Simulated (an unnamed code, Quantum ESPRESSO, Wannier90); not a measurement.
# Ballistic channels from Wannier functions: zigzag graphene ribbon, 4 chains, no spin, part 2 of 4

How many channels does the wire offer, and does a small Wannier basis get them right? The wire: zigzag graphene ribbon, 4 chains, no spin.

Quantum ESPRESSO 7.5 and Wannier90 3.1.0; plane-wave DFT, PBE, GBRV ultrasoft pseudopotentials.

So far. Step 2 (SCF with pw.x): The run needed 17 iterations to bring the estimated error under 1e-07 Ry; the largest force on any atom, held or free, is 1.77 eV/Å.

### 4. Neighbour list from wannier90 -pp

Level of this step: maximally localised Wannier functions and ballistic conductance; plane-wave DFT, PBE, GBRV ultrasoft pseudopotentials (Wannier90).

The .win file sets projections and windows: states in the frozen window are kept exactly, the outer window gives room to disentangle.

Input file wan.win:

```
num_wann = 8
num_bands = 31
num_iter = 200
num_print_cycles = 20
conv_tol = 1e-8
conv_window = 5
guiding_centres = true
dis_num_iter = 1500
dis_conv_tol = 1e-8
dis_win_min = -10.8832
dis_win_max = 10.1168
dis_froz_max = -1.0832
dis_froz_min = -3.8832
search_shells = 120
fermi_energy = -1.8832

transport = true
transport_mode = bulk
one_dim_axis = z
dist_cutoff = 17.12
dist_cutoff_mode = one_dim
tran_win_min = -4.0
tran_win_max = 2.0
tran_energy_step = 0.02

bands_plot = true
bands_num_points = 96
begin kpoint_path
G 0.0 0.0 0.0 Z 0.0 0.0 0.5
end kpoint_path

begin projections
C:py
end projections

begin unit_cell_cart
ang
  17.2800000000 0.0000000000 0.0000000000
  0.0000000000 9.0000000000 0.0000000000
  0.0000000000 0.0000000000 2.4595121467
end unit_cell_cart

begin atoms_frac
  H  -0.2685185190 0.0000000000 0.0000000000
  C  -0.2054398150 0.0000000000 0.0000000000
  C  -0.0410879630 0.0000000000 0.0000000000
  C  0.0410879630 0.0000000000 0.0000000000
  C  0.2054398150 0.0000000000 0.0000000000
  H  0.2685185190 0.0000000000 0.0000000000
  C  -0.1643518520 0.0000000000 0.4999999702
  C  -0.0821759260 0.0000000000 0.4999999702
  C  0.0821759260 0.0000000000 0.4999999702
  C  0.1643518520 0.0000000000 0.4999999702
end atoms_frac

mp_grid = 1 1 14
begin kpoints
  0.0 0.0 0.0000000000
  0.0 0.0 0.0714285714
  0.0 0.0 0.1428571429
  0.0 0.0 0.2142857143
  0.0 0.0 0.2857142857
  0.0 0.0 0.3571428571
  0.0 0.0 0.4285714286
  0.0 0.0 0.5000000000
  0.0 0.0 0.5714285714
  0.0 0.0 0.6428571429
  0.0 0.0 0.7142857143
  0.0 0.0 0.7857142857
  0.0 0.0 0.8571428571
  0.0 0.0 0.9285714286
end kpoints
```

Launch:

```
OMP_NUM_THREADS=1 wannier90.x -pp wan > wan.pp.log
```

What it wrote:

```text
+---------------------------------------------------+
             |                                                   |
             |                   WANNIER90                       |
             |                                                   |
             +---------------------------------------------------+
             |                                                   |
             |        Welcome to the Maximally-Localized         |
             |        Generalized Wannier Functions code         |
             |                             |
             |                                                   |
             |                                                   |
             |  Wannier90 Developer Group:                       |
             |    Giovanni Pizzi    (EPFL)                       |
             |    Valerio Vitale    (Cambridge)                  |
             |    David Vanderbilt  (Rutgers University)         |
             |    Nicola Marzari    (EPFL)                       |
             |    Ivo Souza         (Universidad del Pais Vasco) |
             |    Arash A. Mostofi  (Imperial College London)    |
             |    Jonathan R. Yates (University of Oxford)       |
             |                                                   |
             |  For the full list of Wannier90 3.x authors,      |
             |  please check the code documentation and the      |
             |  README on the GitHub page of the code            |
             |                                                   |
             |                                                   |
             |  Please cite                                      |
             |                                                   |
             |  [ref] "Wannier90 as a community code:            |
             |        new features and applications",            |
             |        G. Pizzi et al., J. Phys. Cond. Matt. 32,  |
             |        165902 (2020).                             |
             |            |
             |                                                   |
             |  in any publications arising from the use of      |
             |  this code. For the method please cite            |
             |                                                   |
             |  [ref] "Maximally Localized Generalised Wannier   |
             |         Functions for Composite Energy Bands"     |
             |         N. Marzari and D. Vanderbilt              |
             |         Phys. Rev. B 56 12847 (1997)              |
             |                                                   |
             |  [ref] "Maximally Localized Wannier Functions     |
             |         for Entangled Energy Bands"               |
             |         I. Souza, N. Marzari and D. Vanderbilt    |
             |         Phys. Rev. B 65 035109 (2001)             |
             |                                                   |
             |                                                   |
             | Copyright (c) 1996-2020                           |
             |        The Wannier90 Developer Group and          |
             |        individual contributors                    |
             |                                                   |
             |      Release: 3.1.0        5th March    2020      |
             |                                                   |
             | This program is free software; you can            |
             | redistribute it and/or modify it under the terms  |
             | of the GNU General Public License as published by |
             | the Free Software Foundation; either version 2 of |
             | the License, or (at your option) any later version|
             |                                                   |
             | This program is distributed in the hope that it   |
             | will be useful, but WITHOUT ANY WARRANTY; without |
             | even the implied warranty of MERCHANTABILITY or   |
             | FITNESS FOR A PARTICULAR PURPOSE. See the GNU     |
             | General Public License for more details.          |
             |                                                   |
             | You should have received a copy of the GNU General|
             | Public License along with this program; if not,   |
             | write to the Free Software Foundation, Inc.,      |
             | 675 Mass Ave, Cambridge, MA 02139, USA.           |
             |                                                   |
             +---------------------------------------------------+
[date or host left out]
             +---------------------------------------------------+

 ******************************************************************************
 * -> Using CODATA 2006 constant values                                       *
 *    (                      *
 * -> Using Bohr value from CODATA                                            *
 ******************************************************************************

 Running in serial (with parallel executable)

                                    ------
                                    SYSTEM
                                    ------

                              Lattice Vectors (Ang)
                    a_1    17.280000   0.000000   0.000000
                    a_2     0.000000   9.000000   0.000000
                    a_3     0.000000   0.000000   2.459512

                   Unit Cell Volume:     382.50333  (Ang^3)

                        Reciprocal-Space Vectors (Ang^-1)
                    b_1     0.363610   0.000000   0.000000
                    b_2     0.000000   0.698132   0.000000
                    b_3     0.000000   0.000000   2.554647

 *----------------------------------------------------------------------------*
 |   Site       Fractional Coordinate          Cartesian Coordinate (Ang)     |
 +----------------------------------------------------------------------------+
 | H    1  -0.26852   0.00000   0.00000   |   -4.64000   0.00000   0.00000    |
 | H    2   0.26852   0.00000   0.00000   |    4.64000   0.00000   0.00000    |
 | C    1  -0.20544   0.00000   0.00000   |   -3.55000   0.00000   0.00000    |
 | C    2  -0.04109   0.00000   0.00000   |   -0.71000   0.00000   0.00000    |
 | C    3   0.04109   0.00000   0.00000   |    0.71000   0.00000   0.00000    |
 | C    4   0.20544   0.00000   0.00000   |    3.55000   0.00000   0.00000    |
 | C    5  -0.16435   0.00000   0.50000   |   -2.84000   0.00000   1.22976    |
[...]
|  Iterations between using guiding centres  :                 1             |
 *----------------------------------------------------------------------------*
 *------------------------------- DISENTANGLE --------------------------------*
 |  Using band disentanglement                :                 T             |
 |  Total number of iterations                :              1500             |
 |  Mixing ratio                              :             0.500             |
 |  Convergence tolerence                     :         1.000E-08             |
 |  Convergence window                        :                 3             |
 *----------------------------------------------------------------------------*
 *-------------------------------- PLOTTING ----------------------------------*
 |  Plotting interpolated bandstructure       :                 T             |
 |   Number of K-path sections                :                 1             |
 |   Divisions along first K-path section     :                96             |
 |   Output format                            :           gnuplot             |
 |   Output mode                              :               s-k             |
 *----------------------------------------------------------------------------*
 |   K-space path sections:                                                   |
 |    From: G       0.000  0.000  0.000     To: Z       0.000  0.000  0.500   |
 *----------------------------------------------------------------------------*
 *------------------------------- TRANSPORT ----------------------------------*
 |  Transport mode                            :              bulk             |
 |   Hamiltonian from external files          :                 F             |
 |   System extended in                       :                 z             |
 |   Centre of the unit cell to which WF are translated (fract. coords):      |
 |                                       0.000000,    0.000000,    0.000000   |
 |  Fermi energy (eV)                         :            -1.883             |
 *----------------------------------------------------------------------------*

 *---------------------------------- K-MESH ----------------------------------*
 +----------------------------------------------------------------------------+
 |                    Distance to Nearest-Neighbour Shells                    |
 |                    ------------------------------------                    |
 |          Shell             Distance (Ang^-1)          Multiplicity         |
 |          -----             -----------------          ------------         |
 |             1                   0.182475                      2            |
 |             2                   0.363610                      2            |
 |             3                   0.364950                      2            |
 |             4                   0.406829                      4            |
 |             5                   0.515170                      4            |
 |             6                   0.547424                      2            |
 |             7                   0.657180                      4            |
 |             8                   0.698132                      2            |
 |             9                   0.721585                      4            |
 |            10                   0.727221                      2            |
 |            11                   0.729899                      2            |
 |            12                   0.749764                      4            |
 |            13                   0.787147                      4            |
 |            14                   0.787767                      4            |
 |            15                   0.808021                      8            |
 |            16                   0.813657                      4            |
[...]
|           113                   1.827186                      4            |
 |           114                   1.853433                      8            |
 |           115                   1.854319                      4            |
 |           116                   1.854491                      8            |
 |           117                   1.860623                      4            |
 |           118                   1.892381                      4            |
 |           119                   1.898680                      4            |
 |           120                   1.916303                      8            |
 +----------------------------------------------------------------------------+
 | The b-vectors are chosen automatically                                     |
 | SVD found small singular value, Rejecting this shell and trying the next   |
 | SVD found small singular value, Rejecting this shell and trying the next   |
 | SVD found small singular value, Rejecting this shell and trying the next   |
 | The following shells are used:   1,  2,  8                                 |
 +----------------------------------------------------------------------------+
 |                        Shell   # Nearest-Neighbours                        |
 |                        -----   --------------------                        |
 |                          1               2                                 |
 |                          2               2                                 |
 |                          8               2                                 |
 +----------------------------------------------------------------------------+
 | Completeness relation is fully satisfied [Eq. (B1), PRB 56, 12847 (1997)]  |
 +----------------------------------------------------------------------------+
 |                  b_k Vectors (Ang^-1) and Weights (Ang^2)                  |
 |                  ----------------------------------------                  |
 |            No.         b_k(x)      b_k(y)      b_k(z)        w_b           |
 |            ---        --------------------------------     --------        |
 |             1         0.000000    0.000000    0.182475    15.016347        |
 |             2         0.000000    0.000000   -0.182475    15.016347        |
 |             3         0.363610    0.000000    0.000000     3.781793        |
 |             4        -0.363610    0.000000    0.000000     3.781793        |
 |             5         0.000000    0.698132    0.000000     1.025877        |
 |             6         0.000000   -0.698132    0.000000     1.025877        |
 +----------------------------------------------------------------------------+
 |                           b_k Directions (Ang^-1)                          |
 |                           -----------------------                          |
 |            No.           x           y           z                         |
 |            ---        --------------------------------                     |
 |             1         0.000000    0.000000    0.182475                     |
 |             2         0.363610    0.000000    0.000000                     |
 |             3         0.000000    0.698132    0.000000                     |
 +----------------------------------------------------------------------------+

 *============================================================================*

 Starting a new Wannier90 calculation ...

 Exiting... wan.nnkp written.
```

### 5. Overlaps and projections

pw2wannier90.x computes the overlaps between neighbouring k-points and the projections.

Input file wan.p2w.in:

```
&inputpp
  prefix = 'nscf'
  outdir = './out'
  seedname = 'wan'
  write_mmn = .true.
  write_amn = .true.
  write_unk = .false.
/
```

Launch:

```
OMP_NUM_THREADS=1 mpirun -n 2 pw2wannier90.x -in wan.p2w.in > wan.p2w.out
```

What it wrote:

```text
[banner, memory and clock lines left out]
Program PW2WANNIER v.7.5 starts

          URL

     Reading nscf_save data

     ./out/nscf.save/

     IMPORTANT: XC functional enforced from input :
     Exchange-correlation= PBE
                           (   1   4   3   4   0   0   0)
     Any further DFT definition will be discarded
     Please, verify this is what you really want

     negative rho (up, down):  5.714E-04 0.000E+00
     Reading collected, re-writing distributed wavefunctions

      Spin CASE ( default = unpolarized )

  Wannier mode is: standalone

  -----------------
  *** Reading nnkp
  -----------------

  Checking info from wannier.nnkp file

  - Real lattice is ok
  - Reciprocal lattice is ok
  - K-points are ok
  - Number of wannier functions is ok (  8)
  - All guiding functions are given

  Projections:
   -0.205440    0.000000    0.000000  1  3  1    1.000000
   -0.041090    0.000000    0.000000  1  3  1    1.000000
    0.041090    0.000000    0.000000  1  3  1    1.000000
    0.205440    0.000000    0.000000  1  3  1    1.000000
   -0.164350    0.000000    0.071166  1  3  1    1.000000
   -0.082180    0.000000    0.071166  1  3  1    1.000000
    0.082180    0.000000    0.071166  1  3  1    1.000000
    0.164350    0.000000    0.071166  1  3  1    1.000000

  Reading data about k-point neighbours

  All neighbours are found

  Opening pp-files

  *** Compute  A projections

  Number of local k points =       14
       1       2       3       4       5       6       7       8       9      10
      11      12      13      14
  AMN calculated

  ---------------
  *** Compute  M
  ---------------

  Number of local k points =       14
       1       2       3       4       5       6       7       8       9      10
      11      12      13      14
  MMN calculated

  *** Orbital terms are not computed

  *** SHC terms are not computed

  ----------------
  *** Write bands
  ----------------

  *** Plot info is not printed

  *** Parity info is not printed

  ------------
  *** Stop pp
  ------------

     Internal routines:
```

(Part 2 of 4 ends here.)

[Logs are printed without paths, hosts, clocks, repeated set-up lines and the standing remarks that a program may print on its own settings, such as how far it seeks lower states.]

[Hosts, paths, dates, database ids (printed as entryN), source tags and the programs' standing remarks are cut or masked in the printed files.]

[Maps of the electrostatic potential energy from the unnamed code leave out the sawtooth potential of an applied field or a dipole correction, so their vacuum need not be flat; planar profiles and work functions include it.]
